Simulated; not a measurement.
# Scatterers in a linear Mg chain, part 2 of 2

Aim: how strongly do single defects scatter electrons in this chain?

DFT PBE, plane waves, PAW; relaxation of a chain's period (the session's first sound run).

So far, conductance of the junction (G₀): step 5 (transmission between the leads, 14 atoms, defect HH set …) 0.00318.

**6. Transmission, 12 atoms, defect one atom moved sideways, not relaxed**

System of this step: linear Mg chain, one atom moved sideways, not relaxed. The cell holds 12 atoms: 12 Mg. Cell: a = 7.500 Å, b = 7.500 Å, c = 37.161 Å, α = 90.0°, β = 90.0°, γ = 90.0°. Regions: held atoms, 8 atoms (8 Mg); free atoms, 4 atoms (4 Mg). Vacuum lies along a and b. The structure's axis is c.

The transmission is computed for this geometry in the same way.

Input file input.yaml:

```yaml
crystal:
  lattice:
    - [7.5, 0.0, 0.0]
    - [0.0, 7.5, 0.0]
    - [0.0, 0.0, 37.16147377]
  atoms:
    - { symbol: Mg, position: [0.5, 0.5, 0.0] }
    - { symbol: Mg, position: [0.5, 0.5, 0.083333333] }
    - { symbol: Mg, position: [0.5, 0.5, 0.166666667] }
    - { symbol: Mg, position: [0.5, 0.5, 0.25] }
    - { symbol: Mg, position: [0.5, 0.5, 0.333333333] }
    - { symbol: Mg, position: [0.5, 0.5, 0.416666667] }
    - { symbol: Mg, position: [0.66, 0.5, 0.5] }
    - { symbol: Mg, position: [0.5, 0.5, 0.583333333] }
    - { symbol: Mg, position: [0.5, 0.5, 0.666666667] }
    - { symbol: Mg, position: [0.5, 0.5, 0.75] }
    - { symbol: Mg, position: [0.5, 0.5, 0.833333333] }
    - { symbol: Mg, position: [0.5, 0.5, 0.916666667] }
kpoints:
  mp_grid: { grid: [1, 1, 4] }
scf:
  occupations: { method: fermi_dirac, width: 0.05 }
hamiltonian:
  xc: pbe
output:
  transmission:
    e_range: [-2, 2]
    de: 0.035
    kmesh: [1, 1]
    reduced_basis: true
    leads: [[11, 0]]
  dos: { projected: true, e_range: [-4, 3] }
  write_potential: true
  write_density: true
  volumetric_format: npy
```

Command:

```console
dft run input.yaml --threads 4 --pin off --max-ram 8192MiB --backend cpu --events-out ev --progress --plain --runs-dir out
```

Elapsed: 77 s, on 4 threads of AMD EPYC 7B13 (Zen 3), shared host; peak memory 3 GiB; 4.6 min of CPU time.

This step gave:

```
energy at zero smearing                                         : -23071.1539 eV
step of the lead's Hamiltonian                                  : 1.7 meV
slowest decay in the lead at the energy nearest the Fermi level : 0.0341 Å⁻¹
conductance of the junction                                     : 7.87e-5 G₀
```

Transmission, one spin against energy, zero at the Fermi level:

| energy (eV) | transmission, one spin |
| --- | --- |
| -2.00 | 0.975 |
| -1.90 | 0.967 |
| -1.79 | 0.958 |
| -1.69 | 0.949 |
| -1.58 | 0.940 |
| -1.48 | 0.930 |
| -1.37 | 0.920 |
| -1.23 | 0.906 |
| -1.12 | 0.895 |
| -1.02 | 0.883 |
| -0.92 | 0.869 |
| -0.81 | 0.853 |
| -0.70 | 0.834 |
| -0.60 | 0.811 |
| -0.49 | 0.778 |
| -0.39 | 0.725 |
| -0.28 | 0.588 |
| -0.18 | 0 |
| -0.07 | 0 |
| -0.01 | 0 |
| 0.07 | 0 |
| 0.17 | 0 |
| 0.28 | 0.00345 |
| 0.38 | 0.452 |
| 0.48 | 0.864 |
| 0.59 | 1.31 |
| 0.69 | 1.70 |
| 0.80 | 1.99 |
| 0.91 | 2.19 |
| 1.01 | 2.34 |
| 1.11 | 2.46 |
| 1.22 | 2.54 |
| 1.36 | 2.59 |
| 1.47 | 2.52 |
| 1.57 | 2.30 |
| 1.68 | 2.19 |
| 1.78 | 2.48 |
| 1.89 | 2.72 |
| 1.99 | 2.89 |

Table of open channels of the lead, one spin by energy, zero at the Fermi level:

| energy (eV) | open channels of the lead, one spin |
| --- | --- |
| -2.000 | 1 |
| -1.790 | 1 |
| -1.615 | 1 |
| -1.405 | 1 |
| -1.195 | 1 |
| -0.985 | 1 |
| -0.810 | 1 |
| -0.600 | 1 |
| -0.390 | 1 |
| -0.215 | 0 |
| -0.005 | 0 |
| 0.205 | 0 |
| 0.415 | 3 |
| 0.590 | 3 |
| 0.800 | 3 |
| 1.010 | 3 |
| 1.185 | 3 |
| 1.395 | 3 |
| 1.605 | 3 |
| 1.815 | 4 |

Projected DOS an atom over height of the atomic layer and energy from the Fermi level. Layers: Mg Mg Mg Mg Mg Mg Mg Mg Mg Mg Mg Mg (hydrogen named only where alone); broadened by a Gaussian of 0.15 eV, since few k-points sample the long cell.

Ten even steps from '0' (0.00 states/eV) to '9' (1.39 states/eV), each cell a mean:
```
000000000000
000000000000
111000000011
111000000011
000011111000
000011111000
000000000000
110000000001
000111111100
001121112110
111112221111
221122222112
122112221122
122212321222
322222422222
322322422322
333333533333
343424642434
435446664453
565487578456
888995259988
777641014677
```
Columns: height of the atomic layer (Å) from 0 to 34.1; rows upwards: energy from the Fermi level (eV) from -3.98 to 1.47.

The conductance is 7.9e-5 G₀, with 0 channels a spin open in the lead. The lead's Hamiltonian steps by 1.7 meV, which the program lets pass, though it counts in the error estimate. The largest term of the program's error estimate is 21 %.

**7. A varied input: magnetization = {"spin_polarized": true}**

This step: DFT PBE, plane waves, PAW; transmission of a junction in a chain; changed: magnetization = {"spin_polarized": true}.

System of this step: linear Mg chain, HH set into the chain. The cell holds 14 atoms: 12 Mg and 2 H. Cell: a = 7.500 Å, b = 7.500 Å, c = 38.657 Å, α = 90.0°, β = 90.0°, γ = 90.0°. Regions: held atoms, 7 atoms (7 Mg); free atoms, 7 atoms (5 Mg and 2 H). Vacuum lies along a and b. The structure's axis is c.

The atoms of the transmission run (HH set into the chain) are kept and the input is varied, to see whether the result depends on it. The ELF is not written this time.

input.yaml, the sections that differ from step 6:

```yaml
crystal:
  lattice:
    - [7.5, 0.0, 0.0]
    - [0.0, 7.5, 0.0]
    - [0.0, 0.0, 38.65687377]
  atoms:
    - { symbol: Mg, position: [0.5, 0.5, 0.0], spin: 0.2 }
    - { symbol: Mg, position: [0.5, 0.5, 0.080109672], spin: 0.2 }
    - { symbol: Mg, position: [0.5, 0.5, 0.160219344], spin: 0.2 }
    - { symbol: Mg, position: [0.5, 0.5, 0.240329016], spin: 0.2 }
    - { symbol: Mg, position: [0.5, 0.5, 0.3166884344], spin: 0.2 }
    - { symbol: Mg, position: [0.5, 0.5, 0.3927338938], spin: 0.2 }
    - { symbol: Mg, position: [0.5, 0.5, 0.4678524323], spin: 0.2 }
    - { symbol: Mg, position: [0.5, 0.5, 0.6085083287], spin: 0.2 }
    - { symbol: Mg, position: [0.5, 0.5, 0.6836365074], spin: 0.2 }
    - { symbol: Mg, position: [0.5, 0.5, 0.759670984], spin: 0.2 }
    - { symbol: Mg, position: [0.5, 0.5, 0.839780656], spin: 0.2 }
    - { symbol: Mg, position: [0.5, 0.5, 0.919890328], spin: 0.2 }
    - { symbol: H, position: [0.5, 0.5, 0.5123743481], spin: 0.2 }
    - { symbol: H, position: [0.5, 0.5, 0.5639880679], spin: 0.2 }
magnetization:
  spin_polarized: true
# kpoints, scf, hamiltonian, output: as in step 6
```

Wall time 3 min (4 threads); peak memory 4 GiB.

This step gave:

```
energy at zero smearing                                         : -23102.3082 eV
transmission at the energy nearest the Fermi level, spin up     : 0
transmission at the energy nearest the Fermi level, spin down   : 0
channels at the energy nearest the Fermi level, spin up         : 0
channels at the energy nearest the Fermi level, spin down       : 0
step of the lead's Hamiltonian                                  : 5.8 meV
slowest decay in the lead at the energy nearest the Fermi level : 0.0184 Å⁻¹
conductance of the junction                                     : 0.003174 G₀
```

Transmission against energy, zero at the Fermi level:

| energy (eV) | spin up | spin down |
| --- | --- | --- |
| -2.000 | 0.659 | 0.659 |
| -1.895 | 0.640 | 0.640 |
| -1.790 | 0.622 | 0.622 |
| -1.685 | 0.602 | 0.602 |
| -1.615 | 0.586 | 0.586 |
| -1.510 | 0.558 | 0.558 |
| -1.405 | 0.521 | 0.521 |
| -1.300 | 0.476 | 0.476 |
| -1.195 | 0.424 | 0.424 |
| -1.090 | 0.369 | 0.369 |
| -0.985 | 0.314 | 0.314 |
| -0.915 | 0.280 | 0.280 |
| -0.810 | 0.235 | 0.235 |
| -0.705 | 0.196 | 0.196 |
| -0.600 | 0.164 | 0.164 |
| -0.495 | 0.138 | 0.138 |
| -0.390 | 0.115 | 0.115 |
| -0.285 | 0.0938 | 0.0938 |
| -0.215 | 0.0780 | 0.0780 |
| -0.110 | 0.0436 | 0.0436 |
| -0.005 | 0 | 0 |
| 0.100 | 0 | 0 |
| 0.205 | 0 | 0 |
| 0.310 | 0 | 0 |
| 0.415 | 0 | 0 |
| 0.485 | 0.0143 | 0.0143 |
| 0.590 | 0.0559 | 0.0559 |
| 0.695 | 0.0795 | 0.0795 |
| 0.800 | 0.0988 | 0.0988 |
| 0.905 | 0.118 | 0.118 |
| 1.010 | 0.138 | 0.138 |
| 1.115 | 0.162 | 0.162 |
| 1.185 | 0.181 | 0.181 |
| 1.290 | 0.214 | 0.214 |
| 1.395 | 0.255 | 0.255 |
| 1.500 | 0.309 | 0.309 |
| 1.605 | 0.392 | 0.392 |
| 1.675 | 0.548 | 0.548 |
| 1.710 | 0.0891 | 0.0891 |
| 1.745 | 0.379 | 0.379 |
| 1.815 | 0.486 | 0.486 |
| 1.885 | 0.612 | 0.612 |

The open channels of the lead by energy, zero at the Fermi level:

| energy (eV) | spin up | spin down |
| --- | --- | --- |
| -2.000 | 1 | 1 |
| -1.895 | 1 | 1 |
| -1.790 | 1 | 1 |
| -1.685 | 1 | 1 |
| -1.615 | 1 | 1 |
| -1.510 | 1 | 1 |
| -1.405 | 1 | 1 |
| -1.300 | 1 | 1 |
| -1.195 | 1 | 1 |
| -1.090 | 1 | 1 |
| -0.985 | 1 | 1 |
| -0.915 | 1 | 1 |
| -0.810 | 1 | 1 |
| -0.705 | 1 | 1 |
| -0.600 | 1 | 1 |
| -0.495 | 1 | 1 |
| -0.390 | 1 | 1 |
| -0.285 | 1 | 1 |
| -0.215 | 1 | 1 |
| -0.110 | 1 | 1 |
| -0.005 | 0 | 0 |
| 0.100 | 0 | 0 |
| 0.205 | 0 | 0 |
| 0.310 | 0 | 0 |
| 0.415 | 0 | 0 |
| 0.485 | 3 | 3 |
| 0.590 | 3 | 3 |
| 0.695 | 3 | 3 |
| 0.800 | 3 | 3 |
| 0.905 | 3 | 3 |
| 1.010 | 3 | 3 |
| 1.115 | 3 | 3 |
| 1.185 | 3 | 3 |
| 1.290 | 3 | 3 |
| 1.395 | 3 | 3 |
| 1.500 | 3 | 3 |
| 1.605 | 3 | 3 |
| 1.710 | 3 | 3 |
| 1.815 | 4 | 4 |
| 1.885 | 4 | 4 |

It took 3 min against 89 s for the run it varies, and the conductance is 0.00317 G₀ against 0.00318 G₀.

The two runs compared:

| quantity | this run | the run it varies | difference |
| --- | --- | --- | --- |
| conductance of the junction (G₀) | 0.0031742 | 0.0031767 | -2.5e-6 |

No moment survives the cycle: this start ends non-magnetic.

**8. Results**

```yaml
conductance_of_the_perfect_wire: 3.8e-4 G₀
conductance_hh_set_into_the_chain: 0.00318 G₀ (one error term of 100 %, so a rough value at best)
conductance_one_atom_moved_sideways_not_relaxed: 7.9e-5 G₀
```

In words: Summed over the computed window, 16 % of the lead's open channels pass the defect; the conductance at 300 K is 0.00318 G₀. Transport is coherent and elastic here: the atoms are frozen, so scattering by vibrations plays no part. In 2 junction runs the lead taken from the cell conducts 3.2e-4 G₀ to 0.159 G₀ against 3.8e-4 G₀ for the perfect chain's own run, a sign of another magnetic state or a shifted level there. One term of the program's error estimate for a conductance, of a junction or of the perfect wire, reaches 100 % in this session. The lead's cell of one atom keeps the chain straight and evenly spaced; a zigzag or dimerised form may lie lower.

[Logs are printed without paths, hosts, clocks, repeated set-up lines and the standing remarks that a program may print on its own settings, such as how far it seeks lower states.]

[Hosts, paths, dates, database ids (printed as entryN), source tags and the programs' standing remarks are cut or masked in the printed files.]
